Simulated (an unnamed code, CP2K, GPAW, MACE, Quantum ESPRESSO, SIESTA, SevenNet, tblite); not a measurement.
# Random rock-salt alloy of CaS and PbS (64 atoms) in SIESTA

Wanted: SIESTA inputs and outputs for random rock-salt alloy of CaS and PbS (64 atoms), checked against a plane-wave reference.

Main program and level: SIESTA 5.4.2; the method is named at each step.

## 1. Set-up

The cell holds 64 atoms: 24 Ca, 32 S and 8 Pb. Its edges and angles: a = 11.503 Å, b = 11.503 Å, c = 11.503 Å, α = 90.0°, β = 90.0°, γ = 90.0°. It derives from CaS (rock-salt), repeated 2×2×2. Rock-salt CaS, 2 x 2 x 2 conventional cells, 8 of 32 Ca sites given to Pb at random (x = 0.250), lattice by Vegard's rule (a = 5.752 Å); not relaxed, displaced by a Gaussian of 0.02 Å. Then every atom was moved at random, 0.02 Å r.m.s. a Cartesian component.

The yardstick, on the same geometry:

```
method                                           : Kohn-Sham DFT, PBE, PAW, plane waves (unnamed code); cutoff 420 eV, Γ point, fermi-dirac smearing of 0.05 eV; PAW set soft_2
r.m.s. force component                           : 0.295 eV/Å
longest force                                    : 1.106 eV/Å
pressure                                         : 2.091 GPa
gap (highest filled to lowest empty level) : 1.891 eV
SCF cycles                                       : 8
time                                             : 8.9 s on 8 threads of Arm Neoverse V2, shared host
CPU time                                         : 62 s
```

## 2. PBE, DZP, shift 0.01 Ry, mesh 300 Ry

Method: Kohn-Sham DFT, PBE, PseudoDojo 0.4.1 norm-conserving pseudopotentials (converted to PSML), numerical atomic orbitals (DZP), diagonalisation.

The .psml files are PseudoDojo norm-conserving potentials that we converted to this format, checked against plane waves on the same files for H, C, O, Si, Ge and Ca alone.

Input file input.fdf:

```
SystemLabel cell
NumberOfAtoms 64
NumberOfSpecies 3
%block ChemicalSpeciesLabel
  1 20 Ca
  2 16 S
  3 82 Pb
%endblock ChemicalSpeciesLabel
LatticeConstant 1.0 Ang
%block LatticeVectors
  11.50300 0.00000 0.00000
  0.00000 11.50300 0.00000
  0.00000 0.00000 11.50300
%endblock LatticeVectors
PAO.BasisSize DZP
PAO.EnergyShift 0.01 Ry
XC.Functional GGA
XC.Authors PBE
MeshCutoff 300 Ry
%block kgrid_Monkhorst_Pack
  1 0 0 0.0
  0 1 0 0.0
  0 0 1 0.0
%endblock kgrid_Monkhorst_Pack
SolutionMethod diagon
OccupationFunction FD
ElectronicTemperature 580 K
SCF.Mixer.Method Pulay
SCF.Mixer.Weight 0.05
SCF.Mixer.History 8
SCF.Mix Hamiltonian
MaxSCFIterations 300
SCF.DM.Tolerance 1e-04
SCF.H.Tolerance 1.0e-3 eV
WriteForces T
Write.HirshfeldPop T
Write.VoronoiPop T
Write.DM F
Write.H F
XML.Write F
AtomicCoordinatesFormat Fractional
%block AtomicCoordinatesAndAtomicSpecies
  0.00158 0.00806 0.00216 1
  0.25291 0.00489 0.00109 2
  0.99820 0.25331 0.24927 3
  0.25199 0.25106 0.25080 2
  0.24725 0.99627 0.25193 1
  0.99989 0.99992 0.24963 2
  0.24738 0.24595 0.99999 1
  0.99800 0.24900 0.00108 2
  0.00367 0.99827 0.49561 3
  0.24532 0.99752 0.49532 2
  0.99657 0.24747 0.75295 1
  0.24546 0.25109 0.74767 2
  0.25016 0.99780 0.74444 1
  0.99538 0.00024 0.74873 2
  0.25205 0.24956 0.49954 3
  0.99874 0.25178 0.49803 2
  0.99795 0.49468 0.00387 1
  0.24737 0.50232 0.99785 2
  0.99498 0.74809 0.25021 1
  0.25347 0.74769 0.24836 2
  0.24917 0.49984 0.24997 1
  0.00420 0.50060 0.25211 2
  0.25056 0.75457 0.00339 3
  0.99901 0.75407 0.00143 2
  0.99509 0.49964 0.49815 3
  0.25579 0.50014 0.50292 2
  0.00190 0.74871 0.75088 1
  0.24811 0.75147 0.75019 2
  0.24728 0.49987 0.75183 1
  0.99971 0.49633 0.74813 2
  0.25167 0.75183 0.50181 1
  0.00143 0.75148 0.49571 2
  0.50284 0.00235 0.99901 1
  0.74525 0.00146 0.99966 2
  0.50015 0.24958 0.24780 3
  0.74825 0.25033 0.24797 2
  0.74814 0.00109 0.25207 1
  0.49993 0.99960 0.24894 2
  0.74997 0.24881 0.00267 1
  0.49258 0.24978 0.00026 2
  0.49485 0.99827 0.49574 1
  0.75051 0.00071 0.49860 2
  0.50001 0.24957 0.74831 1
  0.75572 0.25162 0.75084 2
  0.74514 0.00210 0.74937 1
  0.50143 0.00099 0.74841 2
  0.74684 0.25139 0.50157 1
  0.49525 0.24926 0.49847 2
  0.50237 0.50073 0.99974 1
  0.75118 0.49855 0.00296 2
  0.50197 0.74904 0.25490 1
  0.74793 0.74920 0.24701 2
  0.75084 0.49744 0.25114 3
  0.49482 0.49999 0.24874 2
  0.75562 0.74967 0.00195 1
  0.49982 0.75453 0.00090 2
[... 4 atom lines left out ...]
  0.75322 0.50250 0.74618 3
  0.49900 0.50226 0.74654 2
  0.75174 0.75396 0.50093 1
  0.49939 0.74707 0.50079 2
%endblock AtomicCoordinatesAndAtomicSpecies
```

Launch:

```sh
> OMP_NUM_THREADS=1 siesta < input.fdf > output.txt
```

What it wrote:

```text
Version         : 5.4.2
reinit: System Name:
reinit: System Label: cell
initatom: Reading input for the pseudopotentials and atomic orbitals ----------
Species number:   1 Atomic number:   20 Label: Ca
Species number:   2 Atomic number:   16 Label: S
Species number:   3 Atomic number:   82 Label: Pb
Ground state valence configuration (from tables):   4s02  4p00  3d00  4f00
Ground state valence configuration (from tables):   3s02  3p04  3d00  4f00
Ground state valence configuration (from tables):   6s02  6p02  6d00  5f00
---- Processing specs for species: Ca
GGA--PBE XC_GGA_X_PBE--XC_GGA_C_PBE pb
Semicore shell(s) with  8 electrons included in the valence for Ca
---- Processing specs for species: S
GGA--PBE XC_GGA_X_PBE--XC_GGA_C_PBE pb
---- Processing specs for species: Pb
GGA--PBE XC_GGA_X_PBE--XC_GGA_C_PBE pb
Semicore shell(s) with 10 electrons included in the valence for Pb
Semicore shell(s): 3s 3p
Fallback to non-perturbative polarization scheme for Ca
Please see the manual if this is not desired in principle
Semicore shell(s): 5d
Fallback to non-perturbative polarization scheme for Pb
Please see the manual if this is not desired in principle
S pseudopotential only contains V_ls up to l=2 -- lmxkb reset.
Pb pseudopotential only contains V_ls up to l=2 -- lmxkb reset.
Using PAO.SplitTailNorm
%block ChemicalSpeciesLabel
    1   20 Ca                      # Species index, atomic number, species label
    2   16 S                       # Species index, atomic number, species label
    3   82 Pb                      # Species index, atomic number, species label
%endblock ChemicalSpeciesLabel
%block PAO.Basis                 # Define Basis set
Ca                    4                    # Species label, number of l-shells
 n=3   0   1                         # n, l, Nzeta
   3.189
   1.000
 n=4   0   2                         # n, l, Nzeta
   8.412      6.393
   1.000      1.000
 n=3   1   1                         # n, l, Nzeta
   3.626
[...]
S                     2                    # Species label, number of l-shells
[...]
4.449      3.085
[...]
n=3   1   2 P   1                   # n, l, Nzeta, Polarization, NzetaPol
[...]
Pb                    4                    # Species label, number of l-shells
[...]
7.641      5.652
   1.000      1.000
 n=5   2   1                         # n, l, Nzeta
[...]
n=6   2   1                         # n, l, Nzeta
   7.641
   1.000
%endblock PAO.Basis
coor:   Atomic-coordinates input format  =     Fractional
siesta: System type = bulk
initatomlists: Number of atoms, orbitals, and projectors:     64   776  1152
siesta: ******************** Simulation parameters ****************************
Total number of electrons:   544.000000
Total ionic charge:   544.000000
 Kpoints in:            1 . Kpoints trimmed:            1
siesta: k-grid: Number of k-points = 1
siesta: k-points from Monkhorst-Pack grid
siesta: k-cutoff (effective) =     5.752 Ang
siesta: k-point supercell and displacements
siesta: k-grid:     1     0     0      0.000
siesta: k-grid:     0     1     0      0.000
siesta: k-grid:     0     0     1      0.000
                     ====================================
                        Single-point calculation
                     ====================================
outcell: Unit cell vectors (Ang):
       11.503000    0.000000    0.000000
        0.000000   11.503000    0.000000
        0.000000    0.000000   11.503000
outcell: Cell vector modules (Ang)   :   11.503000   11.503000   11.503000
outcell: Cell angles (23,13,12) (deg):     90.0000     90.0000     90.0000
outcell: Cell volume (Ang**3)        :   1522.0656
Gamma-point calculation with interaction between periodic images
Gamma-point calculation with interaction between periodic images
Some features might not work optimally:
Some features might not work optimally:
e.g. DM initialization from atomic data
e.g. DM initialization from atomic data
new_DM -- step:     1
Initializing Density Matrix...
Attempting to read DM from file... Failed...
DM filled with atomic data:
InitMesh: MESH = 120 x 120 x 120 = 1728000
InitMesh: Mesh cutoff (required, used) =   300.000   300.775 Ry
stepf: Fermi-Dirac step function
        iscf     Eharris(eV)        E_KS(eV)     FreeEng(eV)     dDmax    Ef(eV) dHmax(eV)
   scf:    1   -50204.818956   -50248.396940   -50248.396940  1.540428 -3.540354  5.929248
   scf:    2   -50254.830080   -50251.673221   -50251.673221  0.013032 -3.543417  5.197306
   scf:    3   -50268.817941   -50263.153051   -50263.153051  0.093551 -3.714135  1.817867
[...]
scf:   14   -50264.055169   -50264.055169   -50264.055169  0.000062 -3.624332  0.001126
   scf:   15   -50264.055169   -50264.055169   -50264.055169  0.000027 -3.624242  0.000923
SCF Convergence by DM+H criterion
max |DM_out - DM_in|         :     0.0000271962
max |H_out - H_in|      (eV) :     0.0009234868
SCF cycle converged after 15 iterations
Using DM_out to compute the final energy and forces
siesta: E_KS(eV) =           -50264.0552
siesta: E_KS - E_eggbox =    -50264.0552
siesta: Atomic forces (eV/Ang):
     1   -0.151516   -0.720566   -0.199008
     2   -0.157622    0.022573   -0.158865
     3    0.214060   -0.260198    0.395857
[...]
63    0.034667   -0.309319   -0.180876
    64    0.207615    0.275452    0.135798
----------------------------------------
   Tot    0.000552    0.000525    0.004951
----------------------------------------
   Max    0.811234
   Res    0.303805    sqrt( Sum f_i^2 / 3N )
----------------------------------------
   Max    0.811234    constrained
Stress tensor Voigt[x,y,z,yz,xz,xy] (kbar):      -60.06      -59.52      -59.77        0.09        0.07        0.06
(Free)E + p*V (eV/cell)   -50207.2623
Target enthalpy (eV/cell)   -50264.0552
siesta: Program's energy decomposition (eV):
siesta: Ebs     =    -10557.706085
siesta: Eions   =     73259.169401
siesta: Ena     =     14648.078590
siesta: Ekin    =     19466.462247
siesta: Enl     =       401.050408
siesta: DEna    =       401.382547
siesta: DUscf   =        14.056741
siesta: Ex      =    -11087.556853
siesta: Ec      =      -848.359449
siesta: Exc     =    -11935.916302
siesta: Eharris =    -50264.055169
siesta: Etot    =    -50264.055169
siesta: FreeEng =    -50264.055169
siesta: Final energy (eV):
siesta:  Band Struct. =  -10557.706085
siesta:       Kinetic =   19466.462247
siesta:       Hartree =    9575.442831
siesta:         Exch. =  -11087.556853
siesta:         Corr. =    -848.359449
siesta:   Exch.-corr. =  -11935.916302
siesta:  Ion-electron =  -39488.289897
siesta:       Ion-ion =  -27881.754049
siesta:         Total =  -50264.055169
siesta:         Fermi =      -3.624242
siesta: Stress tensor (static) (eV/Ang**3):
siesta:    -0.037486    0.000040    0.000045
siesta:     0.000040   -0.037147    0.000058
siesta:     0.000045    0.000058   -0.037306
siesta: Cell volume =       1522.065561 Ang**3
siesta: Pressure (static):
siesta:                Solid            Molecule  Units
siesta:           0.00040639          0.00032014  Ry/Bohr**3
siesta:           0.03731304          0.02939400  eV/Ang**3
siesta:          59.78207460         47.09438352  kBar
    Orbital volume contribution        =          49.416615 eV
    (Free)E + p_basis*V_orbitals       =      -50214.638554 eV
    (Free)Eharris+ p_basis*V_orbitals  =      -50214.638554 eV
Hirshfeld Atomic Populations:
Atom #   charge [q] valence [e]  Species
     1     0.257446    9.742554  Ca
     2    -0.267563    6.267563  S
     3     0.309335   13.690665  Pb
     4    -0.277210    6.277210  S
     5     0.240389    9.759611  Ca
     6    -0.251708    6.251708  S
     7     0.246993    9.753007  Ca
[...]
9     0.321582   13.678418  Pb
[...]
15     0.283327   13.716673  Pb
[...]
--------------------
 Total    -0.000018
Voronoi Atomic Populations:
Atom #   charge [q] valence [e]  Species
[...]
53     0.390816   13.609184  Pb
[...]
59     0.342644    9.657356  Ca
[...]
61     0.404391   13.595609  Pb
    62    -0.353425    6.353425  S
    63     0.334422    9.665578  Ca
    64    -0.355980    6.355980  S
--------------------
 Total    -0.000018
```

Banners, paths, timers and routine set-up lines are dropped from the logs unmarked, and long logs keep their key lines alone; longer cuts are marked.

Numbers from this run, and their distance from the reference:

- r.m.s. force component: 0.3038 eV/Å
- r.m.s. difference of force components: 122.4 meV/Å
- longest difference of force vectors: 349.4 meV/Å
- force difference over r.m.s. force: 41.49 %
- slope of forces against the reference's: 0.9443
- correlation of force components: 0.9169
- gap (highest filled to lowest empty level): 2.117 eV
- gap difference: 0.2267 eV
- pressure: 5.978 GPa
- pressure difference: 3.888 GPa

This run lies far from the reference in forces at the same functional.

Length of the force difference by element (eV/Å):

```
element  atoms  mean  most
     Ca     24  0.22  0.33
     Pb      8  0.11  0.17
      S     32  0.20  0.35
```

Levels nearest the highest filled one (eV from it): -1.48, -1.28, -1.24, -1.22, -1.22, -1.20, -1.19, -0.99, -0.41, -0.11, -0.05, 0.00, 2.12, 2.15, 2.20, 2.55, 3.04, 3.19, 3.23, 3.42, 3.55, 3.56, 3.62, 3.68.

The surroundings of S48, which bears the longest force, nearest first, numbered as they follow in the input and with coordinates relative to it.

```
atom      x      y      z  distance (Å)  bonds  Hirshfeld charge (e)     Fx     Fy  Fz (eV/Å)
 S48   0.00   0.00   0.00          0.00      6                 -0.25   0.81  -0.03       0.44
Pb15  -2.80   0.00   0.01          2.80      6                  0.28  -0.51   0.28      -0.12
Ca43   0.05   0.00   2.87          2.87      6                  0.26  -0.10   0.28       0.08
Ca57   0.06   2.88   0.00          2.88      6                  0.24   0.14  -0.15       0.01
Pb35   0.06   0.00  -2.88          2.88      6                  0.32  -0.22   0.05       0.05
Ca41   0.00  -2.89  -0.03          2.89      6                  0.26   0.32   0.18       0.16
Ca47   2.89   0.02   0.04          2.89      6                  0.23   0.30  -0.07      -0.28
 S26  -2.75   2.89   0.05          3.99      6                 -0.27  -0.19   0.37      -0.19
  S4  -2.80   0.02  -2.85          3.99      6                 -0.28  -0.23  -0.14      -0.46
```

Forces lie 41 % from the reference's.

## 3. PBE, SZP, shift 0.01 Ry, mesh 300 Ry

Method: Kohn-Sham DFT, PBE, PseudoDojo 0.4.1 norm-conserving pseudopotentials (converted to PSML), numerical atomic orbitals (SZP), diagonalisation.

Edit input.fdf of step 2 so:

```diff
@@ -14,3 +14,3 @@
 %endblock LatticeVectors
-PAO.BasisSize DZP
+PAO.BasisSize SZP
 PAO.EnergyShift 0.01 Ry
```

What it wrote:

```text
Version         : 5.4.2
reinit: System Name:
reinit: System Label: cell
initatom: Reading input for the pseudopotentials and atomic orbitals ----------
Species number:   1 Atomic number:   20 Label: Ca
Species number:   2 Atomic number:   16 Label: S
Species number:   3 Atomic number:   82 Label: Pb
Ground state valence configuration (from tables):   4s02  4p00  3d00  4f00
Ground state valence configuration (from tables):   3s02  3p04  3d00  4f00
Ground state valence configuration (from tables):   6s02  6p02  6d00  5f00
---- Processing specs for species: Ca
[... lines left out ...]
        iscf     Eharris(eV)        E_KS(eV)     FreeEng(eV)     dDmax    Ef(eV) dHmax(eV)
[... lines left out ...]
SCF Convergence by DM+H criterion
[... lines left out ...]
SCF cycle converged after 14 iterations
[... lines left out ...]
   Max    0.832044
[... lines left out ...]
   Max    0.832044    constrained
Stress tensor Voigt[x,y,z,yz,xz,xy] (kbar):      -66.62      -66.76      -66.95        0.03       -0.07        0.07
[... lines left out ...]
siesta: FreeEng =    -50255.309394
[... lines left out ...]
siesta:         Fermi =      -3.387354
[... lines left out ...]
siesta:     0.000042   -0.041668    0.000020
siesta:    -0.000042    0.000020   -0.041788
siesta: Cell volume =       1522.065561 Ang**3
siesta: Pressure (static):
siesta:                Solid            Molecule  Units
siesta:           0.00045394          0.00036637  Ry/Bohr**3
siesta:           0.04167884          0.03363864  eV/Ang**3
siesta:          66.77685868         53.89504075  kBar
    Orbital volume contribution        =          40.913286 eV
    (Free)E + p_basis*V_orbitals       =      -50214.396109 eV
    (Free)Eharris+ p_basis*V_orbitals  =      -50214.396109 eV
Hirshfeld Atomic Populations:
Atom #   charge [q] valence [e]  Species
     1     0.285416    9.714584  Ca
     2    -0.289781    6.289781  S
     3     0.304509   13.695491  Pb
     4    -0.293080    6.293080  S
     5     0.270948    9.729052  Ca
     6    -0.270532    6.270532  S
     7     0.277488    9.722512  Ca
[...]
9     0.315306   13.684694  Pb
[...]
15     0.280581   13.719419  Pb
[...]
--------------------
 Total    -0.000020
Voronoi Atomic Populations:
Atom #   charge [q] valence [e]  Species
[...]
53     0.381271   13.618729  Pb
[...]
59     0.359317    9.640683  Ca
[...]
61     0.392086   13.607914  Pb
    62    -0.367053    6.367053  S
    63     0.356482    9.643518  Ca
    64    -0.368362    6.368362  S
--------------------
 Total    -0.000020
```

Against the reference:

| Property | Result |
| --- | --- |
| r.m.s. force component | 0.3083 eV/Å |
| r.m.s. difference of force components | 127.2 meV/Å |
| longest difference of force vectors | 376.1 meV/Å |
| force difference over r.m.s. force | 43.11 % |
| slope of forces against the reference's | 0.953 |
| correlation of force components | 0.912 |
| gap (highest filled to lowest empty level) | 2.137 eV |
| gap difference | 0.2463 eV |
| pressure | 6.678 GPa |
| pressure difference | 4.587 GPa |

This is a coarse setting, run to see what it loses.

Against the first run (41 %), the force difference from the reference is 43 %, with 592 basis functions against 776.

## 4. PBE, SZ, shift 0.01 Ry, mesh 300 Ry

Method: Kohn-Sham DFT, PBE, PseudoDojo 0.4.1 norm-conserving pseudopotentials (converted to PSML), numerical atomic orbitals (SZ), diagonalisation.

Edit input.fdf of step 3 so:

```diff
@@ -14,3 +14,3 @@
 %endblock LatticeVectors
-PAO.BasisSize SZP
+PAO.BasisSize SZ
 PAO.EnergyShift 0.01 Ry
```

What it wrote:

```text
Version         : 5.4.2
reinit: System Name:
reinit: System Label: cell
initatom: Reading input for the pseudopotentials and atomic orbitals ----------
Species number:   1 Atomic number:   20 Label: Ca
Species number:   2 Atomic number:   16 Label: S
Species number:   3 Atomic number:   82 Label: Pb
Ground state valence configuration (from tables):   4s02  4p00  3d00  4f00
[... lines left out ...]
SCF Convergence by DM+H criterion
[... lines left out ...]
SCF cycle converged after 15 iterations
[... lines left out ...]
   Max    1.310167
[... lines left out ...]
   Max    1.310167    constrained
Stress tensor Voigt[x,y,z,yz,xz,xy] (kbar):      -29.63      -28.82      -28.65        0.20        0.19        0.00
[... lines left out ...]
siesta: FreeEng =    -50179.295775
[... lines left out ...]
siesta:         Fermi =      -1.780979
[... lines left out ...]
siesta:          29.03377641         16.22370779  kBar
[... lines left out ...]
    (Free)Eharris+ p_basis*V_orbitals  =      -50156.345062 eV
Hirshfeld Atomic Populations:
Atom #   charge [q] valence [e]  Species
     1     0.495474    9.504526  Ca
     2    -0.452248    6.452248  S
     3     0.275633   13.724367  Pb
     4    -0.388959    6.388959  S
     5     0.480286    9.519714  Ca
     6    -0.381415    6.381415  S
     7     0.477446    9.522554  Ca
[...]
9     0.266789   13.733211  Pb
[...]
15     0.240012   13.759988  Pb
[...]
--------------------
 Total    -0.000017
Voronoi Atomic Populations:
Atom #   charge [q] valence [e]  Species
[...]
53     0.303294   13.696706  Pb
[...]
59     0.542524    9.457476  Ca
[...]
61     0.287878   13.712122  Pb
    62    -0.487109    6.487109  S
    63     0.540305    9.459695  Ca
    64    -0.559815    6.559815  S
--------------------
 Total    -0.000017
```

Compared with the plane-wave run:

| Quantity | Value |
| --- | --- |
| r.m.s. force component | 0.455 eV/Å |
| r.m.s. difference of force components | 195.1 meV/Å |
| longest difference of force vectors | 712.8 meV/Å |
| force difference over r.m.s. force | 66.15 % |
| slope of forces against the reference's | 1.471 |
| correlation of force components | 0.9536 |
| gap (highest filled to lowest empty level) | 2.041 eV |
| gap difference | 0.1501 eV |
| pressure | 2.903 GPa |
| pressure difference | 0.8127 GPa |

This is a coarse setting, run to see what it loses.

Against the first run (41 %), the force difference from the reference is 66 %, with 320 basis functions against 776: the smaller basis costs accuracy.

(Part 1 of 2 ends here.)

[Also dropped from logs without a mark: logging warnings of Python, and SIESTA's first energy breakdown and zero terms.]

[Logs are printed without paths, hosts, clocks, repeated set-up lines and the standing remarks that a program may print on its own settings, such as how far it seeks lower states.]

[Hosts, paths, dates, database ids (printed as entryN), source tags and the programs' standing remarks are cut or masked in the printed files.]

[This study's Quantum ESPRESSO runs used version 7.5.]
